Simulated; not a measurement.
# Cu(111) / 3 layers graphene / Cu(111): current against voltage, part 2 of 2

How does Cu(111) / 3 layers graphene / Cu(111) conduct as the bias rises, and where does the voltage fall?

unnamed code; plane-wave DFT, PBE+D3(BJ), PAW files; relaxation of a short slab with its lowest layers held; PAW set soft_1 (the session's first sound run).

So far. Step 2 (Relaxation of a short slab): The largest force component on a free atom ends at 0.0072 eV/Å, under the tolerance of 0.03, after 11 steps.

## 3. Under bias

Bulk layers are now laid under and over the relaxed middle, so that the leads repeat exactly. The density is solved on a 9×9 mesh with one point along the slab's normal, since vacuum closes the cell; the transmission takes a finer 24×24 mesh, because tunnelling weighs small parts of the zone. The current is taken at 300 K, and the energy step of 0.036 eV resolves that Fermi function; the density is filled with the wider smearing of 0.1 eV, which the coarser mesh needs. The outer part of each lead acts as a reservoir.

This step: plane-wave DFT, PBE, PAW files; density and current solved under bias between two reservoirs (Landauer), middle relaxed in a short slab, bulk layers laid on; PAW set soft_1.

System of this step: Cu(111) / 3 layers graphene / Cu(111). The cell holds 33 atoms: 27 Cu and 6 C. Its edges and angles: a = 2.556 Å, b = 2.556 Å, c = 78.701 Å, α = 90.0°, β = 90.0°, γ = 120.0°. It derives from C and Cu. Regions: left lead, 14 atoms (14 Cu); barrier, 6 atoms (6 C); right lead, 13 atoms (13 Cu). Vacuum lies along c.

File input.yaml:

```yaml
crystal:
  lattice:
    - [2.5561627297, 0.0, 0.0]
    - [-1.2780813649, 2.2137018601, 0.0]
    - [0.0, 0.0, 78.7006733955]
  atoms:
    - { symbol: Cu, position: [0.6666666667, 0.3333333333, 0.0889446011] }
    - { symbol: Cu, position: [0.0, 0.0, 0.1154640454] }
    - { symbol: Cu, position: [0.3333333333, 0.6666666667, 0.1419834898] }
    - { symbol: Cu, position: [0.6666666667, 0.3333333333, 0.1685029342] }
    - { symbol: Cu, position: [0.0, 0.0, 0.1950223785] }
    - { symbol: Cu, position: [0.3333333333, 0.6666666667, 0.2215418229] }
    - { symbol: Cu, position: [0.6666666667, 0.3333333333, 0.2480612672] }
    - { symbol: Cu, position: [0.0, 0.0, 0.2745807116] }
    - { symbol: Cu, position: [0.3333333333, 0.6666666667, 0.301100156] }
    - { symbol: Cu, position: [0.6666666667, 0.3333333333, 0.3276196003] }
    - { symbol: Cu, position: [0.0, 0.0, 0.3541390447] }
    - { symbol: Cu, position: [0.3333333333, 0.6666666667, 0.380658489] }
    - { symbol: Cu, position: [0.6666666667, 0.3333333333, 0.4065760315] }
    - { symbol: Cu, position: [0.0, 0.0, 0.4323771026] }
    - { symbol: C, position: [0.0, 0.0, 0.4698159113] }
    - { symbol: C, position: [0.3333333333, 0.6666666667, 0.4698320296] }
    - { symbol: C, position: [0.0, 0.0, 0.5126365812] }
    - { symbol: C, position: [0.6666666667, 0.3333333333, 0.5126369978] }
    - { symbol: C, position: [0.0, 0.0, 0.5554798302] }
    - { symbol: C, position: [0.3333333333, 0.6666666667, 0.555468345] }
    - { symbol: Cu, position: [0.0, 0.0, 0.5935293916] }
    - { symbol: Cu, position: [0.3333333333, 0.6666666667, 0.619341511] }
    - { symbol: Cu, position: [0.6666666667, 0.3333333333, 0.6458609553] }
    - { symbol: Cu, position: [0.0, 0.0, 0.6723803997] }
    - { symbol: Cu, position: [0.3333333333, 0.6666666667, 0.698899844] }
    - { symbol: Cu, position: [0.6666666667, 0.3333333333, 0.7254192884] }
    - { symbol: Cu, position: [0.0, 0.0, 0.7519387328] }
    - { symbol: Cu, position: [0.3333333333, 0.6666666667, 0.7784581771] }
    - { symbol: Cu, position: [0.6666666667, 0.3333333333, 0.8049776215] }
    - { symbol: Cu, position: [0.0, 0.0, 0.8314970658] }
    - { symbol: Cu, position: [0.3333333333, 0.6666666667, 0.8580165102] }
    - { symbol: Cu, position: [0.6666666667, 0.3333333333, 0.8845359546] }
    - { symbol: Cu, position: [0.0, 0.0, 0.9110553989] }
kpoints:
  mp_grid: { grid: [9, 9, 1] }
hamiltonian:
  xc: pbe
  pseudopotentials: { kind: paw, paw: { folder: soft_1 } }
scf:
  occupations: { method: fermi_dirac, width: 0.1 }
  max_iter: 80
output:
  current_voltage:
    leads: [[4, 5], [27, 28]]
    bias: [0.25, 0.5, 1.0]
    kmesh: [24, 24]
    de: 0.036
    electrode_ends: [13, 20]
  write_potential: true
  write_density: true
  volumetric_format: npy
  elf: true
```

Launch:

```
> dft run input.yaml --threads 4 --pin off --max-ram 15360MiB --backend cpu --events-out ev --progress --plain --runs-dir out
```

Numbers of over 12 decimals in the logs are rounded to 6 here.

Output:

```text
[...]
Crystal: 33 atoms, lattice volume = 445.334 Å³
Basis set: ecut = 420 eV, 8885 PW (Γ)
Bands: 323, of which v1, the nominal top of the filled ones, is band 269 counted from 1 (268 counted from 0)
Symmetry: 6 space group operations
[...]
k-points: 12 of 81 (time reversal used)
[...]
SCF iter   1: F=—  HF=-180413.382354 eV  |F-HF|=—  |Δ(HF+E_count)|=         —  Δρ=2.51e-1  dr2=8.74e2  ethr=3.10e-3  ⟨swp⟩=5.8  Hψ=13719  notcnv=0  defer=32
[...]
SCF iter  17: F=-180383.360884 eV  HF=-180383.360884 eV  |F-HF|=1.75e-8  |Δ(HF+E_count)|=   1.07e-8  Δρ=3.05e-6  dr2=4.15e-8  ethr=1.86e-11  ⟨swp⟩=11.8  Hψ=17678  notcnv=0
SCF 1 converged in 17 iterations: F = -180383.360884 eV  dr2 = 4.15e-8
[...]
bias +0 V, iteration  1: dr2 1.07e-1 eV, mean Fermi level 11.8551 eV
bias +0 V, iteration  2: dr2 1.64e-2 eV, mean Fermi level 11.8551 eV
bias +0 V, iteration  3: dr2 1.50e-3 eV, mean Fermi level 11.8576 eV
bias +0 V, iteration  4: dr2 9.59e-5 eV, mean Fermi level 11.8584 eV
bias +0 V, iteration  5: dr2 1.12e-4 eV, mean Fermi level 11.8597 eV
bias +0 V, iteration  6: dr2 6.77e-6 eV, mean Fermi level 11.8599 eV
bias +0 V, iteration  7: dr2 2.94e-6 eV, mean Fermi level 11.8603 eV
bias +0 V, iteration  8: dr2 4.31e-7 eV, mean Fermi level 11.8603 eV
bias +0 V, iteration  9: dr2 5.75e-8 eV, mean Fermi level 11.8604 eV
bias +0.25 V, iteration  1: dr2 2.92e1 eV, mean Fermi level 11.8552 eV
bias +0.25 V, iteration  2: dr2 7.70e0 eV, mean Fermi level 11.8517 eV
bias +0.25 V, iteration  3: dr2 2.83e-2 eV, mean Fermi level 11.8552 eV
bias +0.25 V, iteration  4: dr2 4.95e-4 eV, mean Fermi level 11.8513 eV
bias +0.25 V, iteration  5: dr2 4.00e-5 eV, mean Fermi level 11.8514 eV
bias +0.25 V, iteration  6: dr2 1.86e-5 eV, mean Fermi level 11.8515 eV
bias +0.25 V, iteration  7: dr2 2.31e-6 eV, mean Fermi level 11.8515 eV
bias +0.25 V, iteration  8: dr2 4.98e-7 eV, mean Fermi level 11.8515 eV
bias +0.25 V, iteration  9: dr2 6.26e-8 eV, mean Fermi level 11.8516 eV
bias +0.5 V, iteration  1: dr2 2.67e-4 eV, mean Fermi level 11.8427 eV
bias +0.5 V, iteration  2: dr2 8.40e-5 eV, mean Fermi level 11.8426 eV
bias +0.5 V, iteration  3: dr2 4.52e-5 eV, mean Fermi level 11.8425 eV
bias +0.5 V, iteration  4: dr2 5.58e-6 eV, mean Fermi level 11.8423 eV
bias +0.5 V, iteration  5: dr2 1.16e-6 eV, mean Fermi level 11.8422 eV
bias +0.5 V, iteration  6: dr2 1.06e-7 eV, mean Fermi level 11.8422 eV
bias +0.5 V, iteration  7: dr2 1.46e-8 eV, mean Fermi level 11.8422 eV
bias +1 V, iteration  1: dr2 4.83e-3 eV, mean Fermi level 11.8245 eV
bias +1 V, iteration  2: dr2 5.80e-4 eV, mean Fermi level 11.8249 eV
bias +1 V, iteration  3: dr2 3.04e-4 eV, mean Fermi level 11.8249 eV
bias +1 V, iteration  4: dr2 1.46e-4 eV, mean Fermi level 11.8248 eV
bias +1 V, iteration  5: dr2 3.70e-5 eV, mean Fermi level 11.8247 eV
bias +1 V, iteration  6: dr2 5.07e-6 eV, mean Fermi level 11.8247 eV
bias +1 V, iteration  7: dr2 5.44e-7 eV, mean Fermi level 11.8246 eV
bias +1 V, iteration  8: dr2 1.39e-7 eV, mean Fermi level 11.8246 eV
bias +1 V, iteration  9: dr2 1.81e-8 eV, mean Fermi level 11.8246 eV
transmission: 324 of 3233 steps passed
transmission: 650 of 3233 steps passed
[...]
transmission: 3355 of 3355 steps passed
[...]
SCF converged after 17 iterations
Free energy (F): -180383.360884 eV
[...]
Internal energy: -180383.128258 eV  (E = F + TS)
E sigma→0 (E₀):  -180383.244571 eV
Entropy (-TS):   -0.232625 eV (-7.049 meV/atom)
Fermi energy:    11.850410 eV
[...]
--- Band table (eV; the first three rows and the last of 12) ---
  k-point 0: bands = [... 265 lower, 10.1002, 10.1720, 10.1720, 10.1777, 10.1777, 10.2077, 10.2077, 10.2224, ... 50 higher]
  k-point 1: bands = [... 265 lower, 10.1526, 10.1811, 10.1867, 10.2180, 10.2314, 10.2653, 10.2738, 10.2908, ... 50 higher]
  k-point 2: bands = [... 265 lower, 10.2406, 10.2514, 10.2725, 10.2809, 10.3552, 10.5390, 10.6853, 10.9465, ... 50 higher]
  k-point 11: bands = [... 265 lower, 15.1015, 15.1266, 15.1276, 15.1431, 15.1438, 15.1853, 15.2080, 15.2269, ... 50 higher]
--- Current–voltage curve ---
  leads      : [4, 5] from 7.00 to 29.96 and [27, 28] from 48.74 to 71.70 Å, reservoirs outside 21.61 and 57.09
  electrodes : end at 34.03 and 46.71 Å
  density    : 345 bands, filled at a thermal energy of 1.000e-1 eV; current at 300 K
  bias (V)   current (A)   every other point   every other energy   edges, levels   drop (V)   electrons moved   misfit (meV)   iterations
        +0      0.0000e0            0.0000e0             0.0000e0        0.0000e0     +0.000            0.00e0           57.2   9
     +0.25     1.7163e-9           1.7025e-9            1.7164e-9      1.1262e-14     +0.249           2.23e-3           57.6   9
      +0.5     3.3791e-9           3.4484e-9            3.3793e-9      4.5116e-16     +0.498           4.92e-3           57.9   7
        +1     7.3495e-9           7.6056e-9            7.3497e-9      2.3794e-14     +0.996           1.13e-2           58.4   9
  At 0 V the conductance is 7.0116e-9 S, 1.2391e11 S/m².
  At 0.25, 0.5, 1 V, more electrons lie in bound states, which couple to no lead and are filled by their side, than have moved since 0 V: before a thin film that holds them the field can be low. See output.current_voltage.electrode_ends.
```

The job ended after 19 min (4 threads of Arm Neoverse V1, shared host; peak memory 4.4 GiB; 72 min of CPU time).

Numbers from this step:

| Quantity | Value |
| --- | --- |
| free energy | -180383.3609 eV |
| energy at zero smearing | -180383.2446 eV |
| Fermi energy | 11.85 eV |
| conductance at 0 V | 1.24e11 S/m² |
| conductance at 0 V per cell | 9.05e-5 G₀ |
| current at 0.25 V | 1.72e-9 A |
| voltage drop at 0.25 V | 0.2489 V |
| current at 0.5 V | 3.38e-9 A |
| voltage drop at 0.5 V | 0.4978 V |
| current at 1 V | 7.35e-9 A |
| voltage drop at 1 V | 0.9956 V |
| cell area | 5.659 Å² |
| I/V at the lowest positive bias, per cell | 8.86e-5 G₀ |

Cell area 5.659 Å². The current through one cell, I by bias:

| bias (V) | current through one cell, I (nA) |
| --- | --- |
| 0.000 | 0 |
| 0.250 | 1.72 |
| 0.500 | 3.38 |
| 1.000 | 7.35 |

Curves for up to five of the biases; the window between the two Fermi levels is ±V/2. Transmission per spin, zone mean against energy, zero at the mean Fermi level; read off at these points:

| energy (eV) | 0 V | 0.25 V | 0.5 V | 1 V |
| --- | --- | --- | --- | --- |
| -0.792 | - | - | - | 8.7e-5 |
| -0.720 | - | - | - | 8.3e-5 |
| -0.648 | - | - | - | 8.2e-5 |
| -0.612 | - | - | - | 8.2e-5 |
| -0.540 | - | - | 8.4e-5 | 8.2e-5 |
| -0.468 | - | - | 8.3e-5 | 8.1e-5 |
| -0.396 | - | 8.4e-5 | 8.2e-5 | 8.1e-5 |
| -0.360 | - | 8.4e-5 | 8.3e-5 | 8.0e-5 |
| -0.288 | 8.5e-5 | 8.3e-5 | 8.3e-5 | 7.7e-5 |
| -0.216 | 8.5e-5 | 8.4e-5 | 8.3e-5 | 7.8e-5 |
| -0.144 | 8.6e-5 | 8.6e-5 | 8.3e-5 | 7.8e-5 |
| -0.108 | 8.7e-5 | 8.6e-5 | 8.3e-5 | 7.9e-5 |
| -0.036 | 8.9e-5 | 8.8e-5 | 8.2e-5 | 7.9e-5 |
| 0.000 | 9.0e-5 | 8.9e-5 | 8.4e-5 | 8.0e-5 |
| 0.036 | 9.2e-5 | 8.9e-5 | 8.6e-5 | 8.1e-5 |
| 0.108 | 9.6e-5 | 9.0e-5 | 8.9e-5 | 8.3e-5 |
| 0.144 | 9.9e-5 | 9.3e-5 | 9.2e-5 | 8.8e-5 |
| 0.216 | 1.1e-4 | 1.0e-4 | 9.7e-5 | 9.8e-5 |
| 0.288 | 1.2e-4 | 1.2e-4 | 1.1e-4 | 1.1e-4 |
| 0.360 | - | 1.3e-4 | 1.3e-4 | 1.2e-4 |
| 0.396 | - | 1.5e-4 | 1.5e-4 | 1.3e-4 |
| 0.468 | - | - | 1.8e-4 | 1.6e-4 |
| 0.540 | - | - | 2.3e-4 | 1.9e-4 |
| 0.612 | - | - | - | 2.8e-4 |
| 0.648 | - | - | - | 3.1e-4 |
| 0.720 | - | - | - | 3.6e-4 |
| 0.792 | - | - | - | 3.8e-4 |

Open channels of the leads at 0 V, zone mean against energy, zero at the Fermi level:

| energy (eV) | channels left | channels right |
| --- | --- | --- |
| -0.288 | 0.797 | 0.797 |
| -0.252 | 0.797 | 0.797 |
| -0.216 | 0.797 | 0.797 |
| -0.180 | 0.786 | 0.786 |
| -0.144 | 0.786 | 0.786 |
| -0.108 | 0.786 | 0.786 |
| -0.072 | 0.786 | 0.786 |
| -0.036 | 0.786 | 0.786 |
| 0.000 | 0.786 | 0.786 |
| 0.036 | 0.786 | 0.786 |
| 0.072 | 0.807 | 0.807 |
| 0.108 | 0.807 | 0.807 |
| 0.144 | 0.807 | 0.807 |
| 0.180 | 0.807 | 0.807 |
| 0.216 | 0.786 | 0.786 |
| 0.252 | 0.807 | 0.807 |
| 0.288 | 0.807 | 0.807 |

The Hartree potential energy less that at 0 V, planar mean by z:

| z (Å) | 0.25 V (eV) | 0.5 V (eV) | 1 V (eV) |
| --- | --- | --- | --- |
| 0.0 | -0.0095 | -0.0193 | -0.0413 |
| 2.5 | 0.0485 | 0.0964 | 0.191 |
| 5.0 | 0.104 | 0.207 | 0.413 |
| 7.5 | 0.116 | 0.231 | 0.463 |
| 10.0 | 0.116 | 0.231 | 0.464 |
| 12.5 | 0.116 | 0.232 | 0.464 |
| 15.0 | 0.116 | 0.232 | 0.464 |
| 17.5 | 0.116 | 0.231 | 0.463 |
| 20.0 | 0.115 | 0.231 | 0.462 |
| 22.5 | 0.116 | 0.231 | 0.463 |
| 25.0 | 0.116 | 0.232 | 0.464 |
| 27.5 | 0.116 | 0.232 | 0.464 |
| 30.0 | 0.116 | 0.232 | 0.464 |
| 32.5 | 0.116 | 0.231 | 0.463 |
| 35.0 | 0.113 | 0.228 | 0.459 |
| 37.5 | 0.0925 | 0.194 | 0.417 |
| 40.0 | 0.0724 | 0.157 | 0.338 |
| 42.5 | -0.0248 | -0.0557 | -0.146 |
| 45.0 | -0.0866 | -0.181 | -0.397 |
| 47.5 | -0.131 | -0.263 | -0.528 |
| 50.0 | -0.133 | -0.267 | -0.534 |
| 52.5 | -0.134 | -0.268 | -0.535 |
| 55.0 | -0.134 | -0.268 | -0.536 |
| 57.5 | -0.132 | -0.265 | -0.530 |
| 60.0 | -0.132 | -0.265 | -0.529 |
| 62.5 | -0.133 | -0.267 | -0.535 |
| 65.0 | -0.134 | -0.269 | -0.537 |
| 67.5 | -0.134 | -0.268 | -0.535 |
| 70.0 | -0.133 | -0.267 | -0.535 |
| 72.5 | -0.134 | -0.268 | -0.534 |
| 75.0 | -0.0949 | -0.189 | -0.382 |
| 77.5 | -0.0374 | -0.0747 | -0.153 |

ELF in the ca plane at fractional y = 0.000, with atoms of Cu and C within 0.2 Å of it. It is the smooth field of the valence electrons, not physical close to the nuclei.

Values, 5 rows by 16 columns, each cell a mean:
```
0.28 0.19 0.23 0.23 0.22 0.22 0.27 0.16 0.28 0.53 0.56 0.12 0.59 0.57 0.20 0.47
0.17 0.20 0.17 0.20 0.17 0.19 0.18 0.16 0.20 0.70 0.49 0.07 0.59 0.66 0.13 0.36
0.21 0.22 0.16 0.19 0.16 0.19 0.22 0.20 0.16 0.56 0.39 0.06 0.47 0.53 0.10 0.29
0.17 0.19 0.18 0.21 0.18 0.20 0.17 0.15 0.23 0.73 0.55 0.09 0.64 0.70 0.16 0.42
0.43 0.19 0.26 0.23 0.24 0.24 0.40 0.18 0.30 0.34 0.54 0.13 0.50 0.43 0.21 0.48
```
Columns run along c (16.0 Å, from fractional 0.35 to 0.55 of the cell), rows up along a (2.6 Å). Atoms in or near the plane, at fractional coordinates: Cu at (0.35, 0.00), Cu at (0.43, 0.00), C at (0.47, 0.00), C at (0.51, 0.00).

Valence density in the ca plane at fractional y = 0.000, with atoms of Cu and C within 0.2 Å of it. It is the smooth field of the valence electrons, not physical close to the nuclei.

Ten steps, logarithmic in the rise over the least value, from '0' (0 e/Å³) to '9' (60 e/Å³), each cell a mean:
```
21000001222000001222100026872000000000000268
21000001221000001221100013531000000000000135
11000001111000000111000001110001110011100011
10000001111000000111000000000012210012210000
10000001111000000111000000100011210011110001
21000001221000001221000002321001100001100023
21000001221000001222100015762000000000000157
21000002222000001222100027983100000000000279
```
Columns run along c (16.0 Å, from fractional 0.47 to 0.68 of the cell), rows up along a (2.6 Å). Atoms in or near the plane, at fractional coordinates: C at (0.51, 0.00), C at (0.56, 0.00), Cu at (0.59, 0.00), Cu at (0.67, 0.00).

Electrostatic potential energy in the ca plane at fractional y = 0.000, with atoms of Cu and C within 0.2 Å of it. With pseudopotentials it is smooth inside the atoms' cores, unlike the true potential.

Ten even steps from '0' (-53 eV) to '9' (16 eV), each cell a mean:
```
10058999999999996101589984127999995115999997
53479998999988998434799997568999998558999998
87899977899877899878999998889999999889999999
99999865789866799999999998889999999889999999
98899876799866899988999998889999999889999999
64589988899988998645899998779999998778999999
20159999999999997201699985237999996336999998
10048999999999996100489983016999994004999996
```
Columns run along c (16.0 Å, from fractional 0.35 to 0.55 of the cell; values clipped at the 3rd and 97th percentile), rows up along a (2.6 Å). Atoms in or near the plane, at fractional coordinates: Cu at (0.35, 0.00), Cu at (0.43, 0.00), C at (0.47, 0.00), C at (0.51, 0.00).

The biased cycles converged, and the potential of a lead differs from one period to the next by at most 58 meV, more than the few hundredths of an eV wanted.

By hand: at 1 V the transmission averages 9.3e-5 per spin between −V/2 and V/2, so I ≈ G0 T V = 7.748×10⁻⁵ S × 9.3e-5 × 1 V = 7.2e-9 A, against 7.3e-9 A from the program's sum.

## 4. Differences of the sweep

This step: plane-wave DFT, PBE, PAW files; density and current solved under bias between two reservoirs (Landauer), differences of the sweep; PAW set soft_1.

The dI/dV by differences by bias:

| bias (V) | dI/dV by differences (G0 a cell) |
| --- | --- |
| 0.125 | 8.9e-5 |
| 0.375 | 8.6e-5 |
| 0.750 | 1.0e-4 |

## 5. Results

```yaml
conductance_at_0_v: 1.2e11 S/m²
current_density_at_0p25_v: 3.03e10 A/m²
current_density_at_0p5_v: 5.97e10 A/m²
current_density_at_1_v: 1.30e11 A/m²
voltage_drop_at_1_v: 0.996 V
```

In words: The junction passes 1.3e11 A/m² at 1 V and has a conductance of 1.2e11 S/m² at 0 V. With 9.0e-5 G0 per surface cell the junction is in the tunnelling regime. 99.6 % of the bias falls between the cuts in the two leads at 1 V, the rest at the reservoirs. I/V changes by a factor of 1.1 from 0.25 to 1 V: the curve is close to ohmic. At 0.25 V, 0.5 V and 1 V over twice as many electrons sit in bound states, filled by the side they lie on, as have moved at the junction, so that rule weighs in the charge and the field there. The leads' potential fails to repeat by up to 58 meV, more than the few hundredths of an eV wanted. On every other k-point the current differs by up to 3.5 % (at 1 V), a sign, though no proof, that the mesh serves. Near the Fermi level graphene has states only about the K points; elsewhere in the zone it is a barrier, so the current depends on which wavevectors the leads offer. The graphene is strained by 3.9 % in plane.

[Logs are printed without paths, hosts, clocks, repeated set-up lines and the standing remarks that a program may print on its own settings, such as how far it seeks lower states.]

[Hosts, paths, dates, database ids (printed as entryN), source tags and the programs' standing remarks are cut or masked in the printed files.]
